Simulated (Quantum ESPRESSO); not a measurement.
# SnO2(110), rutile, stepped through the number of trilayers, part 7 of 12

Wanted: a table for SnO2(110), rutile against the number of trilayers, and what can be fitted to it.

Quantum ESPRESSO 7.5; plane-wave DFT, PBE, GBRV ultrasoft pseudopotentials.

So far. Step 8 (Potential by pp.x, 2 trilayers): The slope in the vacuum is 0.100 eV/Å for an applied 0.10 V/Å, as it should be. Step 11 (Electrostatic potential, 2 trilayers): The slope in the vacuum is 0.100 eV/Å for an applied 0.10 V/Å, as it should be.

## Step 13: Relaxation with pw.x, 3 trilayers

System of this step: SnO2(110), rutile, 3 trilayers. The cell holds 18 atoms: 12 O and 6 Sn. Cell: a = 3.234 Å, b = 6.801 Å, c = 25.370 Å, α = 90.0°, β = 90.0°, γ = 90.0°. It derives from SnO2. Vacuum lies along c.

The input, m1.relax.in:

```
&control
  prefix = 'm1.relax'
  outdir = './out'
  pseudo_dir = './pseudo'
  nstep = 90
  forc_conv_thr = 6e-05
  calculation = 'relax'
  etot_conv_thr = 1e-07
/
&system
  ibrav = 0
  nat = 18
  ntyp = 2
  ecutwfc = 40
  ecutrho = 200
  occupations = 'fixed'
/
&electrons
  conv_thr = 1e-10
  mixing_beta = 0.4
  electron_maxstep = 120
/
&ions
/
ATOMIC_SPECIES
  O   15.9990  o_pbe_v1.2.uspp.F.UPF
  Sn  118.7100  sn_pbe_v1.4.uspp.F.UPF
CELL_PARAMETERS angstrom
  3.23390932600000 0.00000000000000 0.00000000000000
  0.00000000000000 6.80079986300000 0.00000000000000
  0.00000000000000 0.00000000000000 25.36958714695541
ATOMIC_POSITIONS crystal
  O   0.000000000000 0.500000000000 0.313960107158
  Sn  0.000000000000 0.000000000000 0.365965495071
  Sn  0.500000000000 0.500000000000 0.365965495071
  O   0.500000000000 0.806000000000 0.365965495071
  O   0.500000000000 0.194000000000 0.365965495071
  O   0.000000000000 0.500000000000 0.417970882983
  O   0.000000000000 0.000000000000 0.447994612087
  Sn  0.000000000000 0.500000000000 0.500000000000
  Sn  0.500000000000 0.000000000000 0.500000000000
  O   0.500000000000 0.306000000000 0.500000000000
  O   0.500000000000 0.694000000000 0.500000000000
  O   0.000000000000 0.000000000000 0.552005387913
  O   0.000000000000 0.500000000000 0.582029117017
  Sn  0.000000000000 0.000000000000 0.634034504929
  Sn  0.500000000000 0.500000000000 0.634034504929
  O   0.500000000000 0.806000000000 0.634034504929
  O   0.500000000000 0.194000000000 0.634034504929
  O   0.000000000000 0.500000000000 0.686039892842
K_POINTS automatic
  4 4 1 0 0 0
```

Started as:

```sh
$ OMP_NUM_THREADS=1 mpirun -n 8 pw.x -nk 1 -in m1.relax.in > m1.relax.out
```

Output:

```text
[banner, memory and clock lines left out]
Program PWSCF v.7.5 starts
[...]
Message from routine setup:
[...]
number of electrons       =       156.00
     number of Kohn-Sham states=           78
     kinetic-energy cutoff     =      40.0000  Ry
     charge density cutoff     =     200.0000  Ry
[...]
number of k points=     9
[...]
Dense  grid:   179773 G-vectors     FFT dimensions: (  27,  60, 216)
[...]
negative rho (up, down):  8.586E-04 0.000E+00
     Starting wfcs are  102 randomized atomic wfcs
[...]
negative rho (up, down):  2.530E-04 0.000E+00
[...]
estimated scf accuracy    <       5.52969241 Ry
[...]
negative rho (up, down):  3.848E-04 0.000E+00
[...]
estimated scf accuracy    <       0.56664996 Ry
[...]
negative rho (up, down):  6.136E-04 0.000E+00
[...]
estimated scf accuracy    <       0.10301363 Ry
[...]
negative rho (up, down):  7.942E-04 0.000E+00
[...]
estimated scf accuracy    <       0.01329124 Ry
[...]
negative rho (up, down):  9.318E-04 0.000E+00
[...]
estimated scf accuracy    <       0.00565372 Ry
[...]
negative rho (up, down):  9.477E-04 0.000E+00
[...]
estimated scf accuracy    <       0.00822237 Ry
[...]
negative rho (up, down):  9.642E-04 0.000E+00
[...]
estimated scf accuracy    <       0.00032008 Ry
[...]
negative rho (up, down):  9.776E-04 0.000E+00
[...]
estimated scf accuracy    <       0.00031731 Ry
[...]
negative rho (up, down):  9.855E-04 0.000E+00
[...]
estimated scf accuracy    <       0.00009495 Ry
[...]
negative rho (up, down):  9.883E-04 0.000E+00
[...]
estimated scf accuracy    <       0.00000821 Ry
[...]
negative rho (up, down):  9.903E-04 0.000E+00
[...]
estimated scf accuracy    <       0.00000211 Ry
[...]
negative rho (up, down):  9.916E-04 0.000E+00
[...]
estimated scf accuracy    <       0.00000025 Ry
[...]
negative rho (up, down):  9.923E-04 0.000E+00
[...]
estimated scf accuracy    <       0.00000060 Ry
[...]
negative rho (up, down):  9.928E-04 0.000E+00
[...]
estimated scf accuracy    <          8.1E-09 Ry
[...]
negative rho (up, down):  9.930E-04 0.000E+00
[...]
estimated scf accuracy    <          6.2E-09 Ry
[...]
negative rho (up, down):  9.932E-04 0.000E+00
[...]
estimated scf accuracy    <          5.6E-10 Ry
[...]
negative rho (up, down):  9.934E-04 0.000E+00
[...]
highest occupied level (ev):    -0.2109
!    total energy              =   -1343.13521600 Ry
     estimated scf accuracy    <          8.6E-11 Ry
[...]
one-electron contribution =  -11915.15691468 Ry
     hartree contribution      =    6021.43628877 Ry
     xc contribution           =    -346.72718134 Ry
     ewald contribution        =    4897.31259125 Ry
     convergence has been achieved in  17 iterations
     negative rho (up, down):  9.934E-04 0.000E+00
[...]
Total force =     0.220741     Total SCF correction =     0.000021
[...]
negative rho (up, down):  1.083E-03 0.000E+00
[...]
negative rho (up, down):  1.015E-03 0.000E+00
[...]
estimated scf accuracy    <       0.00586918 Ry
[...]
negative rho (up, down):  9.956E-04 0.000E+00
[...]
estimated scf accuracy    <       0.00117912 Ry
[...]
negative rho (up, down):  9.930E-04 0.000E+00
[...]
estimated scf accuracy    <       0.00041667 Ry
[...]
negative rho (up, down):  9.985E-04 0.000E+00
[...]
estimated scf accuracy    <       0.00005525 Ry
[...]
negative rho (up, down):  1.001E-03 0.000E+00
[...]
estimated scf accuracy    <       0.00000632 Ry
[...]
negative rho (up, down):  1.001E-03 0.000E+00
[...]
estimated scf accuracy    <       0.00000238 Ry
[...]
negative rho (up, down):  1.001E-03 0.000E+00
[...]
estimated scf accuracy    <       0.00000054 Ry
[...]
negative rho (up, down):  1.001E-03 0.000E+00
[...]
estimated scf accuracy    <       0.00000002 Ry
[...]
negative rho (up, down):  1.001E-03 0.000E+00
[...]
estimated scf accuracy    <          4.5E-09 Ry
[...]
negative rho (up, down):  1.002E-03 0.000E+00
[...]
estimated scf accuracy    <          2.5E-09 Ry
[...]
negative rho (up, down):  1.002E-03 0.000E+00
[...]
estimated scf accuracy    <          1.7E-10 Ry
[...]
negative rho (up, down):  1.002E-03 0.000E+00
[...]
highest occupied level (ev):    -0.3750
!    total energy              =   -1343.17164762 Ry
     estimated scf accuracy    <          4.7E-11 Ry
[...]
one-electron contribution =  -11909.87626159 Ry
     hartree contribution      =    6019.22924811 Ry
     xc contribution           =    -346.81528631 Ry
     ewald contribution        =    4894.29065217 Ry
     convergence has been achieved in  12 iterations
     negative rho (up, down):  1.002E-03 0.000E+00
[...]
Total force =     0.116022     Total SCF correction =     0.000020
[...]
negative rho (up, down):  1.192E-03 0.000E+00
[...]
negative rho (up, down):  1.072E-03 0.000E+00
[...]
estimated scf accuracy    <       0.00673708 Ry
[...]
negative rho (up, down):  1.034E-03 0.000E+00
[...]
estimated scf accuracy    <       0.00097879 Ry
[...]
negative rho (up, down):  1.028E-03 0.000E+00
[...]
estimated scf accuracy    <       0.00020291 Ry
[...]
negative rho (up, down):  1.025E-03 0.000E+00
[...]
estimated scf accuracy    <       0.00003627 Ry
[...]
negative rho (up, down):  1.025E-03 0.000E+00
[...]
estimated scf accuracy    <       0.00000732 Ry
[...]
negative rho (up, down):  1.023E-03 0.000E+00
[...]
estimated scf accuracy    <       0.00000125 Ry
[...]
negative rho (up, down):  1.022E-03 0.000E+00
[...]
estimated scf accuracy    <       0.00000060 Ry
[...]
negative rho (up, down):  1.022E-03 0.000E+00
[...]
estimated scf accuracy    <       0.00000003 Ry
[...]
negative rho (up, down):  1.022E-03 0.000E+00
[...]
estimated scf accuracy    <       0.00000007 Ry
[...]
negative rho (up, down):  1.022E-03 0.000E+00
[...]
estimated scf accuracy    <       0.00000002 Ry
[...]
negative rho (up, down):  1.022E-03 0.000E+00
[...]
estimated scf accuracy    <          1.6E-09 Ry
[...]
negative rho (up, down):  1.022E-03 0.000E+00
[...]
estimated scf accuracy    <          3.1E-09 Ry
[...]
negative rho (up, down):  1.022E-03 0.000E+00
[...]
highest occupied level (ev):    -0.4896
!    total energy              =   -1343.18807520 Ry
     estimated scf accuracy    <          3.2E-11 Ry
[...]
one-electron contribution =  -11908.56581726 Ry
     hartree contribution      =    6018.64863271 Ry
     xc contribution           =    -346.92964866 Ry
     ewald contribution        =    4893.65875800 Ry
     convergence has been achieved in  13 iterations
     negative rho (up, down):  1.022E-03 0.000E+00
[...]
Total force =     0.062860     Total SCF correction =     0.000011
[...]
negative rho (up, down):  1.045E-03 0.000E+00
[...]
negative rho (up, down):  1.027E-03 0.000E+00
[...]
estimated scf accuracy    <       0.00078774 Ry
[...]
negative rho (up, down):  1.021E-03 0.000E+00
[...]
estimated scf accuracy    <       0.00010040 Ry
[...]
negative rho (up, down):  1.018E-03 0.000E+00
[...]
estimated scf accuracy    <       0.00001644 Ry
[...]
negative rho (up, down):  1.017E-03 0.000E+00
[...]
estimated scf accuracy    <       0.00000316 Ry
[...]
negative rho (up, down):  1.015E-03 0.000E+00
[...]
estimated scf accuracy    <       0.00000024 Ry
[...]
negative rho (up, down):  1.014E-03 0.000E+00
[...]
estimated scf accuracy    <       0.00000007 Ry
[...]
negative rho (up, down):  1.013E-03 0.000E+00
[...]
estimated scf accuracy    <       0.00000001 Ry
[...]
negative rho (up, down):  1.013E-03 0.000E+00
[...]
estimated scf accuracy    <          3.1E-09 Ry
[...]
negative rho (up, down):  1.013E-03 0.000E+00
[...]
estimated scf accuracy    <          2.2E-09 Ry
[...]
negative rho (up, down):  1.013E-03 0.000E+00
[...]
estimated scf accuracy    <          3.9E-10 Ry
[...]
negative rho (up, down):  1.013E-03 0.000E+00
[...]
highest occupied level (ev):    -0.5238
!    total energy              =   -1343.19171454 Ry
     estimated scf accuracy    <          7.1E-11 Ry
[...]
one-electron contribution =  -11902.33349079 Ry
     hartree contribution      =    6015.29201965 Ry
     xc contribution           =    -346.93842267 Ry
     ewald contribution        =    4890.78817927 Ry
     convergence has been achieved in  11 iterations
     negative rho (up, down):  1.013E-03 0.000E+00
[...]
Total force =     0.047286     Total SCF correction =     0.000022
[...]
negative rho (up, down):  1.026E-03 0.000E+00
[...]
negative rho (up, down):  1.009E-03 0.000E+00
[...]
estimated scf accuracy    <       0.00081769 Ry
[...]
negative rho (up, down):  1.002E-03 0.000E+00
[...]
estimated scf accuracy    <       0.00009231 Ry
[...]
negative rho (up, down):  9.991E-04 0.000E+00
[...]
estimated scf accuracy    <       0.00001697 Ry
[...]
negative rho (up, down):  9.998E-04 0.000E+00
[...]
estimated scf accuracy    <       0.00000344 Ry
[...]
negative rho (up, down):  9.972E-04 0.000E+00
[...]
estimated scf accuracy    <       0.00000043 Ry
[...]
negative rho (up, down):  9.960E-04 0.000E+00
[...]
estimated scf accuracy    <       0.00000009 Ry
[...]
negative rho (up, down):  9.954E-04 0.000E+00
[...]
estimated scf accuracy    <       0.00000002 Ry
[...]
negative rho (up, down):  9.950E-04 0.000E+00
[...]
estimated scf accuracy    <          1.4E-09 Ry
[...]
negative rho (up, down):  9.948E-04 0.000E+00
[...]
estimated scf accuracy    <          2.1E-10 Ry
[...]
negative rho (up, down):  9.946E-04 0.000E+00
[...]
highest occupied level (ev):    -0.5516
!    total energy              =   -1343.19435632 Ry
     estimated scf accuracy    <          6.0E-11 Ry
[...]
one-electron contribution =  -11889.73313498 Ry
     hartree contribution      =    6008.68205566 Ry
     xc contribution           =    -346.93167754 Ry
     ewald contribution        =    4884.78840054 Ry
     convergence has been achieved in  10 iterations
     negative rho (up, down):  9.946E-04 0.000E+00
[...]
Total force =     0.030663     Total SCF correction =     0.000041
[...]
negative rho (up, down):  1.007E-03 0.000E+00
[...]
negative rho (up, down):  9.844E-04 0.000E+00
[...]
estimated scf accuracy    <       0.00178926 Ry
[...]
negative rho (up, down):  9.770E-04 0.000E+00
[...]
estimated scf accuracy    <       0.00031617 Ry
[...]
negative rho (up, down):  9.744E-04 0.000E+00
[...]
estimated scf accuracy    <       0.00010427 Ry
[...]
negative rho (up, down):  9.745E-04 0.000E+00
[...]
estimated scf accuracy    <       0.00001380 Ry
[...]
negative rho (up, down):  9.753E-04 0.000E+00
[...]
estimated scf accuracy    <       0.00000269 Ry
[...]
negative rho (up, down):  9.741E-04 0.000E+00
[...]
estimated scf accuracy    <       0.00000037 Ry
[...]
negative rho (up, down):  9.733E-04 0.000E+00
[...]
estimated scf accuracy    <       0.00000005 Ry
[...]
negative rho (up, down):  9.729E-04 0.000E+00
[...]
estimated scf accuracy    <       0.00000001 Ry
[...]
negative rho (up, down):  9.727E-04 0.000E+00
[...]
estimated scf accuracy    <          1.6E-09 Ry
[...]
negative rho (up, down):  9.726E-04 0.000E+00
[...]
estimated scf accuracy    <          2.1E-09 Ry
[...]
negative rho (up, down):  9.725E-04 0.000E+00
[...]
estimated scf accuracy    <          8.0E-10 Ry
[...]
negative rho (up, down):  9.725E-04 0.000E+00
[...]
highest occupied level (ev):    -0.5614
!    total energy              =   -1343.19625746 Ry
     estimated scf accuracy    <          5.0E-11 Ry
[...]
one-electron contribution =  -11859.80947446 Ry
     hartree contribution      =    5993.32358532 Ry
     xc contribution           =    -346.90952776 Ry
     ewald contribution        =    4870.19915944 Ry
     convergence has been achieved in  12 iterations
     negative rho (up, down):  9.725E-04 0.000E+00
[...]
Total force =     0.026180     Total SCF correction =     0.000029
[...]
highest occupied level (ev):    -0.5530
!    total energy              =   -1343.20178106 Ry
     estimated scf accuracy    <          4.4E-12 Ry
[...]
one-electron contribution =  -11587.97124924 Ry
     hartree contribution      =    5857.19603350 Ry
     xc contribution           =    -346.73590172 Ry
     ewald contribution        =    4734.30933641 Ry
     convergence has been achieved in  11 iterations
     negative rho (up, down):  9.515E-04 0.000E+00
[...]
Total force =     0.000949     Total SCF correction =     0.000010
[...]
negative rho (up, down):  9.510E-04 0.000E+00
[...]
negative rho (up, down):  9.513E-04 0.000E+00
[...]
estimated scf accuracy    <       0.00000432 Ry
[...]
negative rho (up, down):  9.514E-04 0.000E+00
[...]
estimated scf accuracy    <       0.00000220 Ry
[...]
negative rho (up, down):  9.515E-04 0.000E+00
[...]
estimated scf accuracy    <       0.00000022 Ry
[...]
negative rho (up, down):  9.515E-04 0.000E+00
[...]
estimated scf accuracy    <       0.00000005 Ry
[...]
negative rho (up, down):  9.514E-04 0.000E+00
[...]
estimated scf accuracy    <          7.3E-09 Ry
[...]
negative rho (up, down):  9.515E-04 0.000E+00
[...]
estimated scf accuracy    <          3.3E-09 Ry
[...]
negative rho (up, down):  9.515E-04 0.000E+00
[...]
estimated scf accuracy    <          1.4E-09 Ry
[...]
negative rho (up, down):  9.515E-04 0.000E+00
[...]
estimated scf accuracy    <          1.9E-10 Ry
[...]
negative rho (up, down):  9.515E-04 0.000E+00
[...]
estimated scf accuracy    <          1.3E-10 Ry
[...]
negative rho (up, down):  9.515E-04 0.000E+00
[...]
estimated scf accuracy    <          9.0E-12 Ry
[...]
negative rho (up, down):  9.515E-04 0.000E+00
[...]
```

Elapsed: 16 min, on 8 MPI ranks of Arm Neoverse V2, shared host; peak memory 1.6 GiB; 2.1 h of CPU time.

The steps of the relaxation:

```
step  energy less that of the first step (eV)  largest force (eV/Å)
   1                                   0.0000                2.3670
   2                                  -0.4957                1.2247
   3                                  -0.7192                0.6433
   4                                  -0.7687                0.4641
   5                                  -0.8046                0.3301
   6                                  -0.8305                0.2791
   7                                  -0.8438                0.3277
   8                                  -0.8602                0.3492
   9                                  -0.8832                0.3025
  10                                  -0.9032                0.1319
  11                                  -0.9052                0.0561
  12                                  -0.9057                0.0126
  13                                  -0.9057                0.0059
  14                                  -0.9057                0.0046
  15                                  -0.9057                0.0050
  16                                  -0.9057                0.0068
  17                                  -0.9057                0.0045
  18                                  -0.9057                0.0013
```

The atoms that moved most (Å):

| atom | dx | dy | dz | length |
| --- | --- | --- | --- | --- |
| O5 | 0.000 | -0.060 | -0.210 | 0.218 |
| O4 | 0.000 | 0.060 | -0.210 | 0.218 |
| O17 | 0.000 | -0.060 | 0.210 | 0.218 |
| O16 | 0.000 | 0.060 | 0.210 | 0.218 |
| Sn3 | 0.000 | 0.000 | -0.160 | 0.160 |
| Sn15 | 0.000 | 0.000 | 0.160 | 0.160 |
| Sn2 | 0.000 | 0.000 | 0.056 | 0.056 |
| Sn14 | 0.000 | 0.000 | -0.056 | 0.056 |

The relaxation lowers the energy by 50 meV an atom.

This step gave:

| Item | Value |
| --- | --- |
| free energy | -18275.1913 eV |
| valence top, on the run's zero | -0.5518 eV |

## Step 14: Ground state, 3 trilayers

The input, m1.f0.in:

```
&control
  prefix = 'm1.f0'
  outdir = './out'
  pseudo_dir = './pseudo'
  calculation = 'scf'
  tprnfor = .true.
  tefield = .true.
  dipfield = .true.
/
&system
  ibrav = 0
  nat = 18
  ntyp = 2
  ecutwfc = 40
  ecutrho = 200
  occupations = 'fixed'
  edir = 3
  emaxpos = 0.97
  eopreg = 0.04
  eamp = 0.0
  nbnd = 82
/
&electrons
  conv_thr = 1e-09
  mixing_beta = 0.4
  electron_maxstep = 120
  mixing_mode = 'plain'
/
ATOMIC_SPECIES
  O   15.9990  o_pbe_v1.2.uspp.F.UPF
  Sn  118.7100  sn_pbe_v1.4.uspp.F.UPF
CELL_PARAMETERS angstrom
  3.23390932600000 0.00000000000000 0.00000000000000
  0.00000000000000 6.80079986300000 0.00000000000000
  0.00000000000000 0.00000000000000 25.36958714695541
ATOMIC_POSITIONS crystal
  O   0.000000000000 0.500000000000 0.312624241900
  Sn  0.000000000000 0.000000000000 0.368170689400
  Sn  0.500000000000 0.500000000000 0.359653867300
  O   0.500000000000 0.814853205900 0.357705399800
  O   0.500000000000 0.185146794100 0.357705399800
  O   0.000000000000 0.500000000000 0.417582423100
  O   0.000000000000 0.000000000000 0.447877471700
  Sn  0.000000000000 0.500000000000 0.500000000000
  Sn  0.500000000000 0.000000000000 0.500000000000
  O   0.500000000000 0.301906017900 0.500000000000
  O   0.500000000000 0.698093982100 0.500000000000
  O   0.000000000000 0.000000000000 0.552122528300
  O   0.000000000000 0.500000000000 0.582417576900
  Sn  0.000000000000 0.000000000000 0.631829310600
  Sn  0.500000000000 0.500000000000 0.640346132700
  O   0.500000000000 0.814853205900 0.642294600200
  O   0.500000000000 0.185146794100 0.642294600200
  O   0.000000000000 0.500000000000 0.687375758100
K_POINTS automatic
  4 4 1 0 0 0
```

Started as:

```sh
$ OMP_NUM_THREADS=1 mpirun -n 8 pw.x -nk 1 -in m1.f0.in > m1.f0.out
```

Output:

```text
[banner, memory and clock lines left out]
Program PWSCF v.7.5 starts
[...]
number of electrons       =       156.00
     number of Kohn-Sham states=           82
     kinetic-energy cutoff     =      40.0000  Ry
     charge density cutoff     =     200.0000  Ry
[...]
number of k points=    10
[...]
Dense  grid:   179773 G-vectors     FFT dimensions: (  27,  60, 216)
[...]
negative rho (up, down):  8.143E-04 0.000E+00
[...]
Starting wfcs are  102 randomized atomic wfcs
[...]
negative rho (up, down):  2.454E-04 0.000E+00
[...]
estimated scf accuracy    <       5.38598777 Ry
[...]
negative rho (up, down):  3.782E-04 0.000E+00
[...]
estimated scf accuracy    <       0.63408031 Ry
[...]
negative rho (up, down):  5.356E-04 0.000E+00
[...]
estimated scf accuracy    <       0.19123399 Ry
[...]
negative rho (up, down):  7.182E-04 0.000E+00
[...]
estimated scf accuracy    <       0.04590789 Ry
[...]
negative rho (up, down):  8.818E-04 0.000E+00
[...]
estimated scf accuracy    <       0.00522056 Ry
[...]
negative rho (up, down):  9.106E-04 0.000E+00
[...]
estimated scf accuracy    <       0.00104451 Ry
[...]
negative rho (up, down):  9.250E-04 0.000E+00
[...]
estimated scf accuracy    <       0.00016326 Ry
[...]
negative rho (up, down):  9.349E-04 0.000E+00
[...]
estimated scf accuracy    <       0.00003566 Ry
[...]
negative rho (up, down):  9.435E-04 0.000E+00
[...]
estimated scf accuracy    <       0.00001180 Ry
[...]
negative rho (up, down):  9.472E-04 0.000E+00
[...]
estimated scf accuracy    <       0.00000393 Ry
[...]
negative rho (up, down):  9.493E-04 0.000E+00
[...]
estimated scf accuracy    <       0.00000043 Ry
[...]
negative rho (up, down):  9.504E-04 0.000E+00
[...]
estimated scf accuracy    <       0.00000005 Ry
[...]
negative rho (up, down):  9.511E-04 0.000E+00
[...]
estimated scf accuracy    <       0.00000002 Ry
[...]
negative rho (up, down):  9.515E-04 0.000E+00
[...]
estimated scf accuracy    <          2.0E-09 Ry
[...]
negative rho (up, down):  9.518E-04 0.000E+00
[...]
Total length         46.0239 bohr
[...]
estimated scf accuracy    <          1.5E-09 Ry
[...]
negative rho (up, down):  9.522E-04 0.000E+00
[...]
Computed dipole along edir(3) :
        Dipole               -0.0000 Ry au,         -0.0000 Debye
        Dipole field         -0.0000 Ry au,
        Potential amp.        0.0000 Ry
        Total length         46.0239 bohr
[...]
highest occupied, lowest unoccupied level (ev):    -0.5518    0.1703
!    total energy              =   -1343.20178413 Ry
     estimated scf accuracy    <          9.0E-11 Ry
[...]
one-electron contribution =  -11592.12342796 Ry
     hartree contribution      =    5859.27824920 Ry
     xc contribution           =    -346.73902430 Ry
     ewald contribution        =    4736.38241894 Ry
     electric field correction =       0.00000000 Ry
     convergence has been achieved in  16 iterations
     negative rho (up, down):  9.522E-04 0.000E+00
[...]
Total force =     0.000098     Total SCF correction =     0.000024
[...]
```

Wall time 76 s (8 MPI ranks); peak memory 1.2 GiB; 10 min of CPU time.

Read from the output:

```
dipole along the normal              : 0 e·Å
conduction bottom, on the run's zero : 0.1703 eV
gap by band count                    : 0.7221 eV
```

[end of part 7 of 12]

[Logs are printed without paths, hosts, clocks, repeated set-up lines and the standing remarks that a program may print on its own settings, such as how far it seeks lower states.]

[Hosts, paths, dates, database ids (printed as entryN), source tags and the programs' standing remarks are cut or masked in the printed files.]

[Maps of the electrostatic potential energy from the unnamed code leave out the sawtooth potential of an applied field or a dipole correction, so their vacuum need not be flat; planar profiles and work functions include it.]
